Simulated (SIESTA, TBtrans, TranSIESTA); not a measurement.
# Green-function transport: 2 layers of BaO(001) between Ca(100) leads (relaxed at zero bias, lead layers held), part 3 of 5

How does 2 layers of BaO(001) between Ca(100) leads (relaxed at zero bias, lead layers held) carry current as the voltage rises? The current runs along the third cell vector; the first and last atoms are layers of the leads.

SIESTA 5.4.2, TranSIESTA 5.4.2 and TBtrans 5.4.2; LDA, numerical atomic orbitals (SZP), PseudoDojo norm-conserving files converted to PSML; Green functions with half-infinite leads (the session's first sound run).

So far, transmission at the Fermi level: step 5 (transmission at zero bias) 0.0868. Also open channels of the lead: step 5 1.29.

## 6. Self-consistent junction under bias, bias -0.3 V

This step: LDA, numerical atomic orbitals (SZP), PseudoDojo norm-conserving files converted to PSML; open system by non-equilibrium Green functions (TranSIESTA 5.4.2).

The lower lead's level is set to -0.15 eV and the upper one's to +0.15 eV. The run starts from the density of the voltage before, since a large jump in bias often fails to converge.

The input, DEV.fdf:

```
SystemLabel DEV
NumberOfAtoms 16
NumberOfSpecies 3
%block ChemicalSpeciesLabel
  1 20 Ca
  2 8 O
  3 56 Ba
%endblock ChemicalSpeciesLabel
LatticeConstant 1.0 Ang
%block LatticeVectors
  3.903229 0.000000 0.000000
  0.000000 3.903229 0.000000
  0.000000 0.000000 37.960000
%endblock LatticeVectors
AtomicCoordinatesFormat Ang
%block AtomicCoordinatesAndAtomicSpecies
  0.000000 0.000000 1.380000 1
  1.951615 1.951615 4.140000 1
  0.000000 0.000000 6.900000 1
  1.951615 1.951615 9.660000 1
  0.000001 0.000001 12.340632 1
  1.951615 1.951615 14.937887 1
  1.951615 1.951615 17.592874 2
  0.000001 0.000001 17.577664 3
  -0.000000 -0.000000 20.368214 2
  1.951614 1.951614 20.380376 3
  0.000001 0.000001 23.022227 1
  1.951615 1.951615 25.619849 1
  0.000000 0.000000 28.300000 1
  1.951615 1.951615 31.060000 1
  0.000000 0.000000 33.820000 1
  1.951615 1.951615 36.580000 1
%endblock AtomicCoordinatesAndAtomicSpecies
XC.Functional LDA
XC.Authors PW92
PAO.BasisSize SZP
PAO.EnergyShift 0.01 Ry
PAO.SplitNorm 0.15
Mesh.Cutoff 300 Ry
ElectronicTemperature 300 K
Spin non-polarized
MaxSCFIterations 120
SCF.MustConverge true
SCF.DM.Tolerance 0.002
SCF.H.Tolerance 0.03 eV
TS.SCF.DM.Tolerance 0.0001
TS.SCF.H.Tolerance 3.675e-04 Ry
SCF.Mixer.Method Pulay
SCF.Mixer.Weight 0.05
SCF.Mixer.History 4
WriteMullikenPop 1
%block kgrid.MonkhorstPack
  8 0 0 0.0
  0 8 0 0.0
  0 0 2 0.0
%endblock kgrid.MonkhorstPack
%block TS.Elecs
  Left
  Right
%endblock TS.Elecs
%block TS.Elec.Left
  HS ELEC.TSHS
  DM-init bulk
  chemical-potential Left
  semi-inf-direction -A3
  electrode-position 1
  bulk true
  Eta 0.0001 eV
  Out-of-core true
  tbt.Out-of-core false
%endblock TS.Elec.Left
%block TS.Elec.Right
  HS ELEC.TSHS
  DM-init bulk
  chemical-potential Right
  semi-inf-direction +A3
  electrode-position end -1
  bulk true
  Eta 0.0001 eV
  Out-of-core true
  tbt.Out-of-core false
%endblock TS.Elec.Right
%block TS.ChemPots
  Left
  Right
%endblock TS.ChemPots
%block TS.ChemPot.Left
  mu V/2
  contour.eq
    begin
      C-Left
      T-Left
    end
%endblock TS.ChemPot.Left
%block TS.Contour.C-Left
  part circle
  from -70.0 eV + V/2 to -10 kT + V/2
  points 40
  method g-legendre
%endblock TS.Contour.C-Left
%block TS.Contour.T-Left
  part tail
  from prev to inf
  points 10
  method g-fermi
%endblock TS.Contour.T-Left
%block TS.ChemPot.Right
  mu -V/2
  contour.eq
    begin
      C-Right
      T-Right
    end
%endblock TS.ChemPot.Right
%block TS.Contour.C-Right
  part circle
  from -70.0 eV - V/2 to -10 kT - V/2
  points 40
  method g-legendre
%endblock TS.Contour.C-Right
%block TS.Contour.T-Right
  part tail
  from prev to inf
  points 10
  method g-fermi
%endblock TS.Contour.T-Right
TS.Elecs.Neglect.Principal true
TS.Contours.Eq.Pole 2.5 eV
%block TS.Contours.nEq
  neq
%endblock TS.Contours.nEq
%block TS.Contour.nEq.neq
  part line
  from -|V|/2 - 5 kT to |V|/2 + 5 kT
  delta 0.02 eV
  method mid-rule
%endblock TS.Contour.nEq.neq
Diag.ParallelOverK true
SaveElectrostaticPotential true
DM.UseSaveDM true
SolutionMethod transiesta
TS.Voltage -0.3 eV
TS.SCF.dQ.Converge false
TS.Contours.nEq.Eta 0.005 eV
```

Run with:

```sh
OMP_NUM_THREADS=1 mpirun -n 4 siesta DEV.fdf > main.scf-0.3.out
```

What it wrote:

```text
[set-up: chosen lines alone; mixer, timer, moment and ruler lines and repeats of a warning are left out throughout]
                           *  WELCOME TO SIESTA  *
reinit: Reading from file DEV.fdf
reinit: System Label: DEV
Semicore shell(s) with  8 electrons included in the valence for Ca
Semicore shell(s) with  8 electrons included in the valence for Ba
# WARNING: This information might be incomplete!
siesta: System type = bulk
initatomlists: Number of atoms, orbitals, and projectors:     16   130   278
redata: Spin configuration                          = none
redata: Mesh Cutoff                                 =   300.0000 Ry
redata: Max. number of SCF Iter                     =      120
Total number of electrons:   152.000000
siesta: k-grid: Number of k-points = 77
Electrode: Left has very few k-points in the semi-infinite direction, at least 20 is recommended.
ts: Voltage                                         =   -0.3000 Volts
ts: Electronic temperature                          =  300.000000 K
ts: Solution method                                 =    BTD
ts:           >> Electrodes <<
ts: >> Left
ts:   Semi-infinite direction for electrode         = negative wrt. E3
ts:   Chemical shift                                =   -0.150000 eV
ts:   Electronic temperature                        =  300.000000 K
ts:   Bulk H, S in electrode region                 =    T
ts: >> Right
ts:   Semi-infinite direction for electrode         = positive wrt. E3
ts:   Chemical shift                                =    0.150000 eV
ts:   Electronic temperature                        =  300.000000 K
ts:   Bulk H, S in electrode region                 =    T
ts:            >> Residual contour <<
ts:    Number of poles                              =   16
ts:    Number of poles                              =   16
ts:          >> Equilibrium contour <<
ts:         >> non-Equilibrium contour <<
 Left principal cell is perfect!
 Right principal cell is perfect!
Attempting to read DM, EDM from TSDE file... Succeeded...
                     *  WELCOME TO TRANSIESTA  *
InitMesh: MESH = 48 x 48 x 400 = 921600
InitMesh: Mesh cutoff (required, used) =   300.000   306.881 Ry
[...]
transiesta: Charge distribution, target =    152.00000
Total charge                  [Q]  :    152.00905
Device                        [D]  :     71.55153
Left                          [E1] :    39.53115
Left                 / device [C1] :     0.46319
Right                         [E2] :    39.53115
Right                / device [C2] :     0.46318
Other                         [O]  :      0.46885
Excess charge                [dQ]  :  9.05173E-03
ts-q:         D        E1        C1        E2        C2         dQ
ts-q:    71.559    39.531     0.414    39.531     0.499  0.372E-02
[...]
iscf     Eharris(eV)        E_KS(eV)     FreeEng(eV)     dDmax    Ef(eV) dHmax(eV)
ts-scf:    1   -18549.312169   -18551.522466   -18551.522466  0.030147 -3.328218  6.749369
ts-q:    71.552    39.531     0.571    39.531     0.240 -0.106E+00
ts-scf:    2   -18518.170374   -18542.762088   -18542.762088  0.107383 -3.328218 22.027442
ts-q:    71.610    39.531     0.474    39.531     0.476  0.916E-01
ts-scf:    3   -18553.618718   -18553.036693   -18553.036693  0.088993 -3.328218  2.199442
ts-q:    71.572    39.531     0.468    39.531     0.471  0.426E-01
ts-scf:    4   -18552.604184   -18552.820381   -18552.820381  0.004164 -3.328218  1.180683
ts-q:    71.555    39.531     0.464    39.531     0.464  0.147E-01
ts-scf:    5   -18552.526148   -18552.678208   -18552.678208  0.004500 -3.328218  0.252316
ts-q:    71.553    39.531     0.461    39.531     0.463  0.914E-02
ts-scf:    6   -18552.605576   -18552.642697   -18552.642697  0.002253 -3.328218  0.054366
ts-q:    71.553    39.531     0.461    39.531     0.464  0.950E-02
ts-scf:    7   -18552.647969   -18552.645335   -18552.645335  0.000322 -3.328218  0.045083
ts-q:    71.553    39.531     0.462    39.531     0.463  0.939E-02
ts-scf:    8   -18552.644205   -18552.644769   -18552.644769  0.000179 -3.328218  0.033947
ts-q:    71.552    39.531     0.462    39.531     0.462  0.706E-02
ts-scf:    9   -18552.621654   -18552.633466   -18552.633466  0.000759 -3.328218  0.047722
ts-q:    71.553    39.531     0.462    39.531     0.462  0.898E-02
ts-scf:   10   -18552.652464   -18552.642797   -18552.642797  0.000298 -3.328218  0.016643
ts-q:    71.553    39.531     0.463    39.531     0.462  0.863E-02
ts-scf:   11   -18552.639614   -18552.641221   -18552.641221  0.000296 -3.328218  0.006502
ts-q:    71.553    39.531     0.463    39.531     0.462  0.869E-02
ts-scf:   12   -18552.642229   -18552.641723   -18552.641723  0.000054 -3.328218  0.004296
SCF Convergence by DM+H criterion
max |DM_out - DM_in|         :     0.0000544721
max |H_out - H_in|      (eV) :     0.0042963937
     Q(TS) - Q(dev)          :     0.0086947436
SCF cycle converged after 12 iterations
[...]
siesta: E_KS(eV) =           -15038.2419
[...]
Max    1.106859    constrained
[...]
Max    1.106859    constrained
[...]
transiesta: Charge distribution, target =    152.00000
Total charge                  [Q]  :    152.00869
Device                        [D]  :     71.55277
Left                          [E1] :    39.53115
Left                 / device [C1] :     0.46299
Right                         [E2] :    39.53115
Right                / device [C2] :     0.46178
Other                         [O]  :      0.46885
Excess charge                [dQ]  :  8.69474E-03
[...]
siesta: Final energy (eV):
siesta:  Band Struct. =   -3762.157116
siesta:       Kinetic =    5225.038810
siesta:       Hartree =    5868.095661
siesta:         Edftu =       0.000000
siesta:       Eso     =       0.000000
siesta:    Ext. field =       0.000000
siesta:         Exch. =   -2631.538540
siesta:         Corr. =    -301.736988
siesta:     Bulk bias =       0.000000
siesta:   Exch.-corr. =   -2933.275528
siesta:  Ion-electron =  -17960.093881
siesta:       Ion-ion =   -5238.007007
siesta:       Ekinion =       0.000000
siesta: D3 dispersion =       0.000000
siesta:         Total =  -15038.241945
ts:         E-dN  =       0.998979
ts:     Band Stru =   -1606.496642
ts:       Kinetic =    2411.078449
ts:      Ion-elec =  -18660.533298
ts:         Total =  -18552.641723
siesta:         Fermi =      -3.328218
siesta: Atomic forces (eV/Ang):
siesta:      1    0.000001    0.000001    0.011794
siesta:      2   -0.000001   -0.000001   -0.000852
siesta:      3    0.000119   -0.000194   -0.057677
siesta:      4   -0.000359    0.001384    0.448852
siesta:      5    0.000074   -0.000428   -0.380333
siesta:      6   -0.000025    0.000308   -0.379443
siesta:      7    0.000113   -0.000984   -0.318790
siesta:      8    0.000000   -0.000807   -0.957812
siesta:      9   -0.000079    0.001105    0.152419
siesta:     10    0.000061    0.000348    1.106859
siesta:     11   -0.000047    0.000135    0.405943
siesta:     12   -0.000059    0.000258    0.407582
siesta:     13    0.000288   -0.001334   -0.482461
siesta:     14   -0.000086    0.000210    0.047265
siesta:     15    0.000001    0.000001    0.001150
siesta:     16   -0.000001   -0.000001    0.010787
siesta: ----------------------------------------
siesta:    Tot    0.000001    0.000001    0.015283
[...]
WARNING: BASIS_ENTHALPY and BASIS_HARRIS_ENTHALPY files are deprecated. They will be removed in future releases.
[...]
Mulliken Atomic Populations:
Atom #   charge [q] valence [e]  Species
     1    -0.000000   10.000000  Ca
     2     0.000000   10.000000  Ca
     3     0.000069    9.999931  Ca
     4     0.002860    9.997140  Ca
     5     0.115631    9.884369  Ca
     6    -0.202875   10.202875  Ca
     7    -0.596958    6.596958  O
     8     0.677794    9.322206  Ba
     9    -0.597222    6.597222  O
    10     0.674835    9.325165  Ba
    11    -0.203192   10.203192  Ca
    12     0.116828    9.883172  Ca
    13     0.004086    9.995914  Ca
    14    -0.000552   10.000552  Ca
    15    -0.000000   10.000000  Ca
    16     0.000000   10.000000  Ca
--------------------
 Total    -0.008695
[...]
Job completed
Job completed
```

It took 34 s on 4 MPI ranks of Arm Neoverse V1, shared host; peak memory 1 GiB.

This step gave:

* excess charge of the open region: 0.00869 e

Electrostatic, planar mean. The potential energy less that at 0 V, bias -0.3 V by z:

```csv
z (Å),"potential energy less that at 0 V, bias -0.3 V (eV)"
0,-0.150
2,-0.152
4,-0.153
6,-0.155
8,-0.158
10,-0.150
12,-0.139
14,-0.131
16,-0.115
18,-0.0242
20,0.0791
22,0.135
24,0.143
26,0.142
28,0.153
30,0.154
32,0.154
34,0.153
36,0.152
```

The open region is not held to a fixed charge; it ends 0.0087 electron over neutrality, which is small. Between means over 1.5 Å inside either lead (below z = 14.9 and above 23.0 Å) the potential energy changes by 93.0 % of the bias.

## 7. Transmission and current under bias, bias -0.3 V

This step: LDA, numerical atomic orbitals (SZP), PseudoDojo norm-conserving files converted to PSML; open system by non-equilibrium Green functions (TBtrans 5.4.2).

The transmission is formed anew from the Hamiltonian under bias, and the current is its integral weighted by the difference of the leads' Fermi functions.

The input, TBT.fdf:

```
TS.Voltage -0.3 eV
%block TBT.k
  14 0 0 0.0
  0 14 0 0.0
  0 0 1 0.0
%endblock TBT.k
%block TBT.Contour.line
  from -1.02 eV to 1.02 eV
  delta 0.04 eV
  method mid-rule
%endblock TBT.Contour.line
TBT.T.Bulk true
TBT.DOS.Gf true
TBT.T.Eig 0
TBT.Elecs.Eta 0.0001 eV
%include DEV.fdf
```

Run with:

```sh
OMP_NUM_THREADS=1 mpirun -n 4 tbtrans TBT.fdf > main.tbt-0.3.out
```

What it wrote:

```text
[set-up: chosen lines alone; mixer, timer, moment and ruler lines and repeats of a warning are left out throughout]
                           *  WELCOME TO TBtrans  *
reinit: Reading from file TBT.fdf
reinit: System Label: DEV
tbt: Number of transport k-points = 100
tbt: Electronic temperature (reference)             =  300.0000 K
tbt: Voltage                                        =   -0.3000 Volts
tbt:           >> Electrodes <<
tbt: >> Left
tbt:   Chemical shift                               =   -0.150000 eV
tbt:   Electronic temperature                       =  300.000000 K
tbt:   Electrode self-energy imaginary Eta          =  0.1000E-03 eV
tbt: >> Right
tbt:   Chemical shift                               =    0.150000 eV
tbt:   Electronic temperature                       =  300.000000 K
tbt:   Electrode self-energy imaginary Eta          =  0.1000E-03 eV
ts:              >> TBtrans contour <<
 Left principal cell is perfect!
 Right principal cell is perfect!
Region (8): [A]-device
  [ 5 -- 12 ]
  [ 1 -- 4 ]
  [ 13 -- 16 ]
  [ 8 -- 12 ]
Region (2): [TRI] device region
tbt: [memory] sum of electrode and sparse: 1.086 MB
tbt: Estimated file size of DEV.TBT.nc: 2.594 MB
[...]
Currents (ensure entire Fermi function window):
Left -> Right, V [V] / I [A]: -.300000     V / -.660165E-06 A
Left -> Right, V [V] / P [W]: -.300000     V / -.851551E-07 W
```

Elapsed: 8 s, on 4 MPI ranks; peak memory 0.18 GiB.

This step gave:

```
transmission at the Fermi level : 0.06454
current                         : -1.32e-6 A, both spins
```

One spin; bias -0.3 V. Transmission against energy, zero at the mean Fermi level:

```csv
energy (eV),transmission
-1.000,0.0624
-0.920,0.0604
-0.800,0.0631
-0.720,0.0679
-0.680,0.0750
-0.600,0.0649
-0.560,0.0686
-0.520,0.0637
-0.440,0.0739
-0.400,0.0770
-0.320,0.0609
-0.240,0.0711
-0.200,0.0727
-0.160,0.0642
-0.120,0.0729
-0.040,0.0649
0.000,0.0645
0.040,0.0490
0.160,0.0347
0.240,0.0387
0.320,0.0388
0.440,0.0350
0.520,0.0355
0.600,0.0372
0.720,0.0421
0.800,0.0406
0.920,0.0354
1.000,0.0530
```

The current is -1.32 μA for both spins, so I/V is 0.0568 G0. TBtrans prints one spin, half of that. By hand: Landauer's sum over the window from -0.15 to 0.15 eV: T at five even points is 0.0664, 0.0697, 0.0645, 0.0447, 0.0356, Simpson's rule gives a mean of 0.0574, and I ≈ 77.48 µS × 0.0574 × -0.3 V = -1.33 μA, with sharp Fermi edges.

## 8. Self-consistent junction under bias, bias -0.6 V

This step: LDA, numerical atomic orbitals (SZP), PseudoDojo norm-conserving files converted to PSML; open system by non-equilibrium Green functions (TranSIESTA 5.4.2).

The bias moves on to -0.6 V from the last converged density.

Changes to DEV.fdf since step 6:

```diff
@@ -141,3 +141,3 @@
 SolutionMethod transiesta
-TS.Voltage -0.3 eV
+TS.Voltage -0.6 eV
 TS.SCF.dQ.Converge false
```

Run with:

```sh
OMP_NUM_THREADS=1 mpirun -n 4 siesta DEV.fdf > main.scf-0.6.out
```

What it wrote:

```text
[...]
initatomlists: Number of atoms, orbitals, and projectors:     16   130   278
siesta: k-grid: Number of k-points = 77
ts: Voltage                                         =   -0.6000 Volts
Attempting to read DM, EDM from TSDE file... Succeeded...
InitMesh: MESH = 48 x 48 x 400 = 921600
[...]
iscf     Eharris(eV)        E_KS(eV)     FreeEng(eV)     dDmax    Ef(eV) dHmax(eV)
[...]
ts-scf:   11   -18552.507488   -18552.504155   -18552.504155  0.000246 -3.328218  0.010891
ts-q:    71.556    39.531     0.461    39.531     0.460  0.863E-02
[...]
ts-scf:   13   -18552.508467   -18552.509255   -18552.509255  0.000246 -3.328218  0.006437
ts-q:    71.556    39.531     0.461    39.531     0.460  0.844E-02
ts-scf:   14   -18552.510903   -18552.510074   -18552.510074  0.000030 -3.328218  0.003498
[...]
SCF Convergence by DM+H criterion
max |DM_out - DM_in|         :     0.0000295823
max |H_out - H_in|      (eV) :     0.0034977328
     Q(TS) - Q(dev)          :     0.0084414424
SCF cycle converged after 14 iterations
Total charge                  [Q]  :    152.00844
Excess charge                [dQ]  :  8.44144E-03
siesta:         Total =  -15038.110297
siesta:         Fermi =      -3.328218
Job completed
```

It took 41 s on 4 MPI ranks; peak memory 1 GiB.

Electrostatic, planar mean. The potential energy less that at 0 V, bias -0.6 V by z:

```csv
z (Å),"potential energy less that at 0 V, bias -0.6 V (eV)"
0,-0.3
1,-0.300
2,-0.301
3,-0.301
4,-0.302
5,-0.303
6,-0.304
7,-0.305
8,-0.306
9,-0.304
10,-0.281
11,-0.270
12,-0.274
13,-0.222
14,-0.236
15,-0.275
16,-0.158
17,-0.0238
18,0.0455
19,0.137
20,0.208
21,0.240
22,0.271
23,0.283
24,0.277
25,0.273
26,0.280
27,0.294
28,0.298
29,0.297
30,0.298
31,0.299
32,0.300
33,0.301
34,0.301
35,0.301
36,0.302
37,0.302
```

The open region is not held to a fixed charge; it ends 0.0084 electron over neutrality, which is small. Between means over 1.5 Å inside either lead (below z = 14.9 and above 23.0 Å) the potential energy changes by 88.1 % of the bias.

## 9. Transmission and current under bias, bias -0.6 V

This step: LDA, numerical atomic orbitals (SZP), PseudoDojo norm-conserving files converted to PSML; open system by non-equilibrium Green functions (TBtrans 5.4.2).

Changes to TBT.fdf since step 7:

```diff
@@ -1,2 +1,2 @@
-TS.Voltage -0.3 eV
+TS.Voltage -0.6 eV
 %block TBT.k
```

Run with:

```sh
OMP_NUM_THREADS=1 mpirun -n 4 tbtrans TBT.fdf > main.tbt-0.6.out
```

What it wrote:

```text
[set-up: chosen lines alone; mixer, timer, moment and ruler lines and repeats of a warning are left out throughout]
                           *  WELCOME TO TBtrans  *
reinit: Reading from file TBT.fdf
reinit: System Label: DEV
tbt: Number of transport k-points = 100
tbt: Electronic temperature (reference)             =  300.0000 K
tbt: Voltage                                        =   -0.6000 Volts
tbt:           >> Electrodes <<
tbt: >> Left
tbt:   Chemical shift                               =   -0.300000 eV
[...]
tbt:   Chemical shift                               =    0.300000 eV
tbt:   Electronic temperature                       =  300.000000 K
tbt:   Electrode self-energy imaginary Eta          =  0.1000E-03 eV
ts:              >> TBtrans contour <<
 Left principal cell is perfect!
 Right principal cell is perfect!
Region (8): [A]-device
  [ 5 -- 12 ]
  [ 1 -- 4 ]
  [ 13 -- 16 ]
  [ 8 -- 12 ]
Region (2): [TRI] device region
tbt: [memory] sum of electrode and sparse: 1.086 MB
tbt: Estimated file size of DEV.TBT.nc: 2.594 MB
[...]
Currents (ensure entire Fermi function window):
Left -> Right, V [V] / I [A]: -.600000     V / -.114147E-05 A
Left -> Right, V [V] / P [W]: -.600000     V / -.320915E-06 W
```

Run time: 8 s. Hardware: 4 MPI ranks; peak memory 0.18 GiB.

One spin; bias -0.6 V. The transmission by energy, zero at the mean Fermi level:

```csv
energy (eV),transmission
-1.000,0.0584
-0.920,0.0566
-0.800,0.0571
-0.720,0.0574
-0.600,0.0598
-0.560,0.0687
-0.520,0.0629
-0.440,0.0629
-0.320,0.0620
-0.240,0.0620
-0.200,0.0664
-0.160,0.0555
-0.040,0.0354
0.000,0.0374
0.040,0.0411
0.160,0.0402
0.200,0.0651
0.240,0.0483
0.320,0.0360
0.440,0.0494
0.520,0.0359
0.600,0.0408
0.720,0.0463
0.800,0.0463
0.920,0.0642
0.960,0.0815
1.000,0.0696
```

The current is -2.28 μA for both spins, so I/V is 0.0491 G0. TBtrans prints one spin, half of that.

(Part 3 of 5 ends here.)

[Logs are printed without paths, hosts, clocks, repeated set-up lines and the standing remarks that a program may print on its own settings, such as how far it seeks lower states.]

[Hosts, paths, dates, database ids (printed as entryN), source tags and the programs' standing remarks are cut or masked in the printed files.]

[The hand estimate by Mott's formula is printed only where it lies within 25 % of the full integral.]
